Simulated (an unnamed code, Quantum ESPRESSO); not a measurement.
# Work function of Na(100), 5 layers, one monolayer of Ti on hollow sites, part 2 of 7

How much energy does it take to lift an electron out of Na(100), 5 layers, one monolayer of Ti on hollow sites, and how far do the settings matter?

Quantum ESPRESSO 7.5; plane-wave DFT, PBE, GBRV ultrasoft pseudopotentials; geometry and cross-check by the unnamed code with PAW datasets.

So far. Step 2 (Geometry from the unnamed code): The relaxation lowers the energy by 2 meV an atom. Held were the atoms numbered 1, 2 and 3; the forces quoted are those on the free ones.

### 3. SCF with pw.x

A dipole correction (tefield, dipfield, eamp = 0) lets each face keep its own vacuum level; its ramp sits in the vacuum at emaxpos, and symmetry is switched off.

Level of this step: plane-wave DFT, PBE, GBRV ultrasoft pseudopotentials (Quantum ESPRESSO 7.5).

File scf.in:

```
&control
  prefix = 'scf'
  outdir = './out'
  pseudo_dir = './pseudo'
  calculation = 'scf'
  tprnfor = .true.
  tefield = .true.
  dipfield = .true.
/
&system
  ibrav = 0
  nat = 6
  ntyp = 2
  ecutwfc = 40
  ecutrho = 200
  occupations = 'smearing'
  smearing = 'mv'
  degauss = 0.02
  edir = 3
  emaxpos = 0.97
  eopreg = 0.04
  eamp = 0.0
/
&electrons
  conv_thr = 1e-07
  mixing_beta = 0.4
  electron_maxstep = 120
  mixing_mode = 'local-TF'
/
ATOMIC_SPECIES
  Na  22.9898  na_pbe_v1.5.uspp.F.UPF
  Ti  47.8670  ti_pbe_v1.4.uspp.F.UPF
CELL_PARAMETERS angstrom
  4.23000000000000 0.00000000000000 0.00000000000000
  0.00000000000000 4.23000000000000 0.00000000000000
  0.00000000000000 0.00000000000000 27.46000000000000
ATOMIC_POSITIONS crystal
  Na  0.000000000000 0.000000000000 0.302257829600
  Na  0.500000000000 0.500000000000 0.379278951200
  Na  0.000000000000 0.000000000000 0.456300072800
  Na  0.500000000000 0.500000000000 0.535722362592
  Na  0.000000000000 0.000000000000 0.606039640064
  Ti  0.500000000000 0.500000000000 0.658900169052
K_POINTS automatic
  6 6 1 0 0 0
```

Command:

```bash
OMP_NUM_THREADS=1 mpirun -n 4 pw.x -nk 2 -in scf.in > scf.out
```

Output:

```text
Program PWSCF v.7.5 starts
[citation notice left out]

     Parallel version (MPI & OpenMP), running on       4 processor cores
     Number of MPI processes:                 4
     Threads/MPI process:                     1

     MPI processes distributed on     1 nodes
[...]
Current dimensions of program PWSCF are:
     Max number of different atomic species (ntypx) = 10
     Max number of k-points (npk) =  40000
     Max angular momentum in pseudopotentials (lmaxx) =  4
     Presently no symmetry can be used with electric field

     K-points division:     npool     =       2
     R & G space division:  proc/nbgrp/npool/nimage =       2
     Subspace diagonalization in iterative solution of the eigenvalue problem:
     a serial algorithm will be used

     Parallelization info
     --------------------
     sticks:   dense  smooth     PW     G-vecs:    dense   smooth      PW
     Min         502     402    120                79058    56536    9146
     Max         503     403    121                79075    56549    9167
     Sum        1005     805    241               158133   113085   18313

     Using Slab Decomposition

     bravais-lattice index     =            0
     lattice parameter (alat)  =       7.9935  a.u.
     unit-cell volume          =    3315.7202 (a.u.)^3
     number of atoms/cell      =            6
     number of atomic types    =            2
     number of electrons       =        57.00
     number of Kohn-Sham states=           35
     kinetic-energy cutoff     =      40.0000  Ry
     charge density cutoff     =     200.0000  Ry
     scf convergence threshold =      1.0E-07
     mixing beta               =       0.4000
     number of iterations used =            8  local-TF  mixing
     Exchange-correlation=  SLA  PW   PBX  PBC
                           (   1   4   3   4   0   0   0)

     celldm(1)=   7.993542  celldm(2)=   0.000000  celldm(3)=   0.000000
     celldm(4)=   0.000000  celldm(5)=   0.000000  celldm(6)=   0.000000

     crystal axes: (cart. coord. in units of alat)
               a(1) = (   1.000000   0.000000   0.000000 )
               a(2) = (   0.000000   1.000000   0.000000 )
               a(3) = (   0.000000   0.000000   6.491726 )

     reciprocal axes: (cart. coord. in units 2 pi/alat)
               b(1) = (  1.000000  0.000000  0.000000 )
               b(2) = (  0.000000  1.000000  0.000000 )
               b(3) = (  0.000000  0.000000  0.154042 )

     PseudoPot. # 1 for Na read from file:
     ./pseudo/na_pbe_v1.5.uspp.F.UPF
     Pseudo is Ultrasoft, Zval =  9.0
     Generated by new atomic code, or converted to UPF format
     Using radial grid of  819 points,  5 beta functions with:
                l(1) =   0
                l(2) =   0
                l(3) =   1
                l(4) =   1
                l(5) =   2
     Q(r) pseudized with  8 coefficients,  rinner =    1.250   1.250   1.250
                                                       1.250   1.250

     PseudoPot. # 2 for Ti read from file:
     ./pseudo/ti_pbe_v1.4.uspp.F.UPF
     Pseudo is Ultrasoft + core correction, Zval = 12.0
     Generated by new atomic code, or converted to UPF format
     Using radial grid of  851 points,  6 beta functions with:
                l(1) =   0
                l(2) =   0
                l(3) =   1
                l(4) =   1
                l(5) =   2
                l(6) =   2
     Q(r) pseudized with  6 coefficients,  rinner =    1.000   1.000   1.000
                                                       1.000   1.000

     atomic species   valence    mass     pseudopotential
     Na                9.00    22.98980     Na( 1.00)
     Ti               12.00    47.86700     Ti( 1.00)

     No symmetry found

   Cartesian axes

     site n.     atom                  positions (alat units)
         1        Na     tau(   1) = (   0.0000000   0.0000000   1.9621749  )
         2        Na     tau(   2) = (   0.5000000   0.5000000   2.4621749  )
         3        Na     tau(   3) = (   0.0000000   0.0000000   2.9621749  )
         4        Na     tau(   4) = (   0.5000000   0.5000000   3.4777627  )
         5        Na     tau(   5) = (   0.0000000   0.0000000   3.9342431  )
         6        Ti     tau(   6) = (   0.5000000   0.5000000   4.2773992  )

     number of k points=    20  Marzari-Vanderbilt smearing, width (Ry)=  0.0200
                       cart. coord. in units 2pi/alat
        k(    1) = (   0.0000000   0.0000000   0.0000000), wk =   0.0555556
        k(    2) = (   0.0000000   0.1666667   0.0000000), wk =   0.1111111
        k(    3) = (   0.0000000   0.3333333   0.0000000), wk =   0.1111111
        k(    4) = (   0.0000000  -0.5000000   0.0000000), wk =   0.0555556
        k(    5) = (   0.1666667   0.0000000   0.0000000), wk =   0.1111111
        k(    6) = (   0.1666667   0.1666667   0.0000000), wk =   0.1111111
        k(    7) = (   0.1666667   0.3333333   0.0000000), wk =   0.1111111
        k(    8) = (   0.1666667  -0.5000000   0.0000000), wk =   0.1111111
        k(    9) = (   0.1666667  -0.3333333   0.0000000), wk =   0.1111111
        k(   10) = (   0.1666667  -0.1666667   0.0000000), wk =   0.1111111
[...]
k(   20) = (  -0.5000000  -0.5000000   0.0000000), wk =   0.0555556

     Dense  grid:   158133 G-vectors     FFT dimensions: (  36,  36, 240)

     Smooth grid:   113085 G-vectors     FFT dimensions: (  36,  36, 216)

     Initial potential from superposition of free atoms

     starting charge      55.9685, renormalised to      57.0000

     negative rho (up, down):  5.127E-03 0.000E+00

     Adding external electric field

     Computed dipole along edir(3) :
        Dipole                8.3982 Ry au,         21.3460 Debye
        Dipole field          0.0318 Ry au,

        Potential amp.       -3.1711 Ry
        Total length         49.8162 bohr

     Starting wfcs are   35 randomized atomic wfcs

     Self-consistent Calculation

     iteration #  1     ecut=    40.00 Ry     beta= 0.40
     Davidson diagonalization with overlap
     ethr =  1.00E-02,  avg # of iterations = 12.4

     negative rho (up, down):  5.537E-01 0.000E+00

     Adding external electric field

     Computed dipole along edir(3) :
        Dipole              -11.2833 Ry au,        -28.6794 Debye
        Dipole field         -0.0428 Ry au,
[...]
iteration # 48     ecut=    40.00 Ry     beta= 0.40
[...]
negative rho (up, down):  2.419E-03 0.000E+00

[...]
Dipole               -0.1434 Ry au,         -0.3644 Debye
[...]
total energy              =    -595.65941908 Ry
     estimated scf accuracy    <       0.00021070 Ry

     iteration # 49     ecut=    40.00 Ry     beta= 0.40
[...]
negative rho (up, down):  2.888E-03 0.000E+00

[...]
Dipole               -0.1402 Ry au,         -0.3562 Debye
[...]
total energy              =    -595.65942429 Ry
     estimated scf accuracy    <       0.00002751 Ry

     iteration # 50     ecut=    40.00 Ry     beta= 0.40
[...]
negative rho (up, down):  3.189E-03 0.000E+00

[...]
Dipole               -0.1386 Ry au,         -0.3523 Debye
[...]
total energy              =    -595.65942393 Ry
     estimated scf accuracy    <       0.00004116 Ry

     iteration # 51     ecut=    40.00 Ry     beta= 0.40
[...]
negative rho (up, down):  3.454E-03 0.000E+00

[...]
Dipole               -0.1348 Ry au,         -0.3427 Debye
[...]
total energy              =    -595.65942452 Ry
     estimated scf accuracy    <       0.00000663 Ry

     iteration # 52     ecut=    40.00 Ry     beta= 0.40
[...]
negative rho (up, down):  3.463E-03 0.000E+00

[...]
Dipole               -0.1343 Ry au,         -0.3414 Debye
[...]
total energy              =    -595.65942494 Ry
     estimated scf accuracy    <       0.00000481 Ry

     iteration # 53     ecut=    40.00 Ry     beta= 0.40
[...]
negative rho (up, down):  3.457E-03 0.000E+00

[...]
Dipole               -0.1331 Ry au,         -0.3384 Debye
[...]
total energy              =    -595.65942495 Ry
     estimated scf accuracy    <       0.00000141 Ry

     iteration # 54     ecut=    40.00 Ry     beta= 0.40
[...]
negative rho (up, down):  3.455E-03 0.000E+00

[...]
Dipole               -0.1328 Ry au,         -0.3376 Debye
[...]
total energy              =    -595.65942510 Ry
     estimated scf accuracy    <       0.00000011 Ry

     iteration # 55     ecut=    40.00 Ry     beta= 0.40
[...]
negative rho (up, down):  3.467E-03 0.000E+00

[...]
Dipole               -0.1328 Ry au,         -0.3375 Debye
[...]
total energy              =    -595.65942510 Ry
     estimated scf accuracy    <       0.00000035 Ry

     iteration # 56     ecut=    40.00 Ry     beta= 0.40
[...]
negative rho (up, down):  3.497E-03 0.000E+00

[...]
Dipole               -0.1331 Ry au,         -0.3384 Debye
[...]
End of self-consistent calculation

          k = 0.0000 0.0000 0.0000 ( 14013 PWs)   bands (ev):

   -58.4025 -54.0540 -53.7137 -53.6678 -53.4807 -52.7574 -34.7333 -34.6207
   -34.6207 -25.9809 -25.9653 -25.9653 -25.6404 -25.6313 -25.6313 -25.5889
   -25.5859 -25.5859 -25.4074 -25.4074 -25.3925 -24.6984 -24.6794 -24.6794
    -3.9091  -3.3979  -2.4755  -1.3571  -0.8347  -0.5315  -0.2235  -0.2234
    -0.0876   0.0096   1.0681

          k = 0.0000 0.1667 0.0000 ( 14118 PWs)   bands (ev):

   -58.4024 -54.0539 -53.7136 -53.6678 -53.4807 -52.7574 -34.7332 -34.6219
   -34.6206 -25.9809 -25.9665 -25.9652 -25.6405 -25.6327 -25.6310 -25.5886
   -25.5870 -25.5861 -25.4086 -25.4073 -25.3924 -24.6982 -24.6808 -24.6794
    -3.6675  -3.1575  -2.2405  -1.1701  -0.7933  -0.5251  -0.3309  -0.2148
    -0.0654   0.2342   1.2712

          k = 0.0000 0.3333 0.0000 ( 14160 PWs)   bands (ev):

   -58.4023 -54.0539 -53.7136 -53.6678 -53.4807 -52.7574 -34.7330 -34.6244
   -34.6204 -25.9807 -25.9689 -25.9650 -25.6407 -25.6355 -25.6303 -25.5891
   -25.5880 -25.5863 -25.4111 -25.4071 -25.3922 -24.6979 -24.6836 -24.6793
    -2.9698  -2.4544  -1.5740  -0.9238  -0.6902  -0.5995  -0.2065  -0.1939
    -0.0420   0.1621   0.6632

          k = 0.0000-0.5000 0.0000 ( 14088 PWs)   bands (ev):

   -58.4023 -54.0539 -53.7136 -53.6678 -53.4806 -52.7574 -34.7329 -34.6256
   -34.6203 -25.9806 -25.9700 -25.9649 -25.6408 -25.6369 -25.6300 -25.5902
   -25.5877 -25.5864 -25.4123 -25.4071 -25.3921 -24.6977 -24.6850 -24.6792
    -2.1345  -1.6770  -1.3567  -1.2298  -0.7431  -0.5759  -0.2734  -0.2674
    -0.2508  -0.1879   0.2947

          k = 0.1667 0.0000 0.0000 ( 14118 PWs)   bands (ev):

   -58.4024 -54.0539 -53.7136 -53.6678 -53.4807 -52.7574 -34.7332 -34.6219
   -34.6206 -25.9809 -25.9665 -25.9652 -25.6405 -25.6327 -25.6310 -25.5886
   -25.5870 -25.5861 -25.4086 -25.4073 -25.3924 -24.6982 -24.6808 -24.6794
    -3.6675  -3.1575  -2.2405  -1.1701  -0.7933  -0.5251  -0.3309  -0.2148
    -0.0654   0.2342   1.2712

          k = 0.1667 0.1667 0.0000 ( 14141 PWs)   bands (ev):

   -58.4024 -54.0539 -53.7136 -53.6678 -53.4807 -52.7574 -34.7331 -34.6218
   -34.6218 -25.9808 -25.9664 -25.9664 -25.6404 -25.6325 -25.6323 -25.5884
   -25.5873 -25.5869 -25.4086 -25.4085 -25.3923 -24.6981 -24.6808 -24.6806
    -3.4274  -2.9180  -2.0057  -0.9960  -0.7399  -0.5240  -0.3248  -0.2356
    -0.1620   0.5014   1.4843

[...]
the Fermi energy is    -0.6360 ev

!    total energy              =    -595.65942508 Ry
     estimated scf accuracy    <       0.00000001 Ry
     smearing contrib. (-TS)   =      -0.00951937 Ry
     internal energy E=F+TS    =    -595.64990571 Ry

     The total energy is F=E-TS. E is the sum of the following terms:
     one-electron contribution =   -2258.04246885 Ry
     hartree contribution      =    1124.85817933 Ry
     xc contribution           =     -89.30953708 Ry
     ewald contribution        =     626.84385372 Ry
     electric field correction =       0.00006718 Ry

     convergence has been achieved in  56 iterations

     negative rho (up, down):  3.497E-03 0.000E+00

     Forces acting on atoms (cartesian axes, Ry/au):

     atom    1 type  1   force =     0.00000025    0.00000012    0.00047133
     atom    2 type  1   force =     0.00000010    0.00000080    0.00089663
     atom    3 type  1   force =    -0.00000027   -0.00000028   -0.00158646
     atom    4 type  1   force =     0.00000163    0.00000028   -0.00013007
     atom    5 type  1   force =    -0.00000256   -0.00000201    0.00025492
     atom    6 type  2   force =     0.00000086    0.00000109    0.00009366

     Total force =     0.001906     Total SCF correction =     0.000163

[...]
=------------------------------------------------------------------------------=
   JOB DONE.
=------------------------------------------------------------------------------=
[key lines of the parts left out:]
Dipole field         -0.0005 Ry au,
```

Read from the output:

* free energy: -8104.3593 eV
* Fermi energy: -0.636 eV
* dipole along the normal: -0.07045 e·Å

The run needed 56 iterations to bring the estimated error under 1e-07 Ry; the largest force on any atom, held or free, is 0.04 eV/Å.

### 4. Electrostatic potential

plot_num = 11 writes the bare and Hartree potential. It leaves out exchange and correlation, which fade slowly, so it flattens close to the surface.

File pot.in:

```
&inputpp
  prefix = 'scf'
  outdir = './out'
  filplot = 'pot.dat'
  plot_num = 11
/
```

Command:

```bash
OMP_NUM_THREADS=1 mpirun -n 4 pp.x -in pot.in > pot.out
```

Output:

```text
[banner, memory and clock lines left out]
Program POST-PROC v.7.5 starts

          URL

     ./out/scf.save/

     IMPORTANT: XC functional enforced from input :
     Exchange-correlation= PBE
                           (   1   4   3   4   0   0   0)
     Any further DFT definition will be discarded
     Please, verify this is what you really want

     negative rho (up, down):  3.497E-03 0.000E+00

     Adding external electric field

     Computed dipole along edir(3) :
        Dipole               -0.1331 Ry au,         -0.3384 Debye
        Dipole field         -0.0005 Ry au,

        Potential amp.        0.0503 Ry
        Total length         49.8162 bohr

     Calling punch_plot, plot_num =  11

     Adding external electric field

     Computed dipole along edir(3) :
        Dipole               -0.1331 Ry au,         -0.3384 Debye
        Dipole field         -0.0005 Ry au,

        Potential amp.        0.0503 Ry
        Total length         49.8162 bohr

     Writing data to file  pot.dat
     Message from routine chdens:
     namelist plot not found or invalid, exiting
```

This step gave:

* work function of the upper face: 3.351 eV
* slope of the potential above: 4.39e-4 eV/Å
* upper vacuum line continued to the top atoms, over the Fermi level: 3.348 eV
* work function of the lower face: 2.638 eV
* slope of the potential below: -0.001148 eV/Å
* lower vacuum line continued to the bottom atoms, over the Fermi level: 2.631 eV

The potential energy, planar mean oscillates, so the rows of the table below give means over windows of 2.12 Å about each position, cut where the curve ends. Its maxima inside the range that stand out by 2 % of the span (Å: eV): 8.4: 17.2, 10.4: 17.5, 12.6: 17.4, 14.8: 17.4, 16.6: 17.8. Its minima: 7.6: 0.897, 9.2: 0.656, 11.2: 0.665, 13.8: 0.703, 15.6: 0.806, 18.1: -7.14.

Electrostatic potential energy of an electron, with the sawtooth; zero at the Fermi level. Potential energy, planar mean against z; means over each step:

```csv
z (Å),"potential energy, planar mean (eV)"
1.06,2.65
3.18,2.64
5.30,2.55
7.42,5.85
9.54,7.19
11.66,7.24
13.78,6.73
15.90,8.63
18.02,-2.22
20.14,2.78
22.26,3.34
24.38,3.35
26.50,3.26
```

Electrostatic potential energy in the ca plane at fractional y = 0.500, with atoms of Na and Ti within 0.2 Å of it. With pseudopotentials it is smooth inside the atoms' cores, unlike the true potential.

Values in eV, 6 rows by 16 columns, each cell a mean:
```
  2   2   2   2   2   2   3   3   2   2   3   3   3   3   3   3
  0   6   1   2   0   7   0   1  -8  -8   1   3   3   3   3   3
 38 118  -1   2   6 124  22  -1 -20 -20  -1   3   3   3   3   3
 23  85  -1   2   2  92  12  -1 -19 -18  -1   3   3   3   3   3
  0  -1   1   2   1  -1   1   2  -4  -4   2   3   3   3   3   3
  2   2   2   2   2   2   3   3   3   3   3   3   3   3   3   3
```
Columns run along c (16.0 Å, from fractional 0.34 to 0.92 of the cell; values clipped at the 3rd and 97th percentile), rows up along a (4.2 Å). Atoms in or near the plane, at fractional coordinates: Na at (0.38, 0.50), Na at (0.54, 0.50), Ti at (0.66, 0.50).

The vacuum is flat to 1.1 meV/Å, so its level is well defined. Inside the slab the curve depends on the local part of the pseudopotentials; only the vacuum level has a meaning of its own.

### 5. Macroscopic average

average.x takes the planar mean and smooths it over a window of one repeat.

File avg.in:

```
1
pot.dat
1.0
519
3
3.9967707536
```

Command:

```bash
OMP_NUM_THREADS=1 average.x < avg.in > avg.out
```

Output:

```text
[banner, memory and clock lines left out]
Program AVERAGE v.7.5 starts

          URL

     Reading header from file  pot.dat
     Reading data from file  pot.dat
     Output written to file avg.dat

[...]
```

This step gave:

| Item | Value |
| --- | --- |
| average.x's running mean inside the slab, on the run's own zero | 6.580 eV |
| mean potential by an exact Fourier window inside the slab, on the run's own zero | 6.580 eV |

The potential energy (planar mean) oscillates, so the rows of the table below give means over windows of 2.09 Å about each position, cut where the curve ends. Its maxima inside the range that stand out by 2 % of the span (Å: eV): 8.3: 17.3, 10.4: 17.5, 12.5: 17.4, 14.7: 17.5, 16.6: 17.8, 26.4: 3.35. Its minima: 7.5: 0.839, 9.2: 0.656, 11.2: 0.664, 13.3: 0.670, 15.5: 0.764, 18.0: -7.11.

Electrostatic potential energy of an electron, with the sawtooth; zero at the Fermi level; window 2.1150 Å. Table of potential energy by z; means over each step:

```csv
z (Å),planar mean (eV),running mean (eV)
1.04,2.65,2.69
3.13,2.64,2.64
5.22,2.57,2.53
7.31,5.09,4.84
9.40,7.04,7.16
11.49,7.10,7.21
13.58,6.55,6.99
15.67,8.74,7.81
17.77,-0.553,0.623
19.85,2.37,1.75
21.95,3.34,3.32
24.03,3.35,3.35
26.12,3.31,3.26
```

Where the running mean is not flat inside, average.x's window, rounded to the grid, doesn't match the spacings there.

(Part 2 of 7 ends here.)

[Logs are printed without paths, hosts, clocks, repeated set-up lines and the standing remarks that a program may print on its own settings, such as how far it seeks lower states.]

[Hosts, paths, dates, database ids (printed as entryN), source tags and the programs' standing remarks are cut or masked in the printed files.]

[Maps of the electrostatic potential energy from the unnamed code leave out the sawtooth potential of an applied field or a dipole correction, so their vacuum need not be flat; planar profiles and work functions include it.]
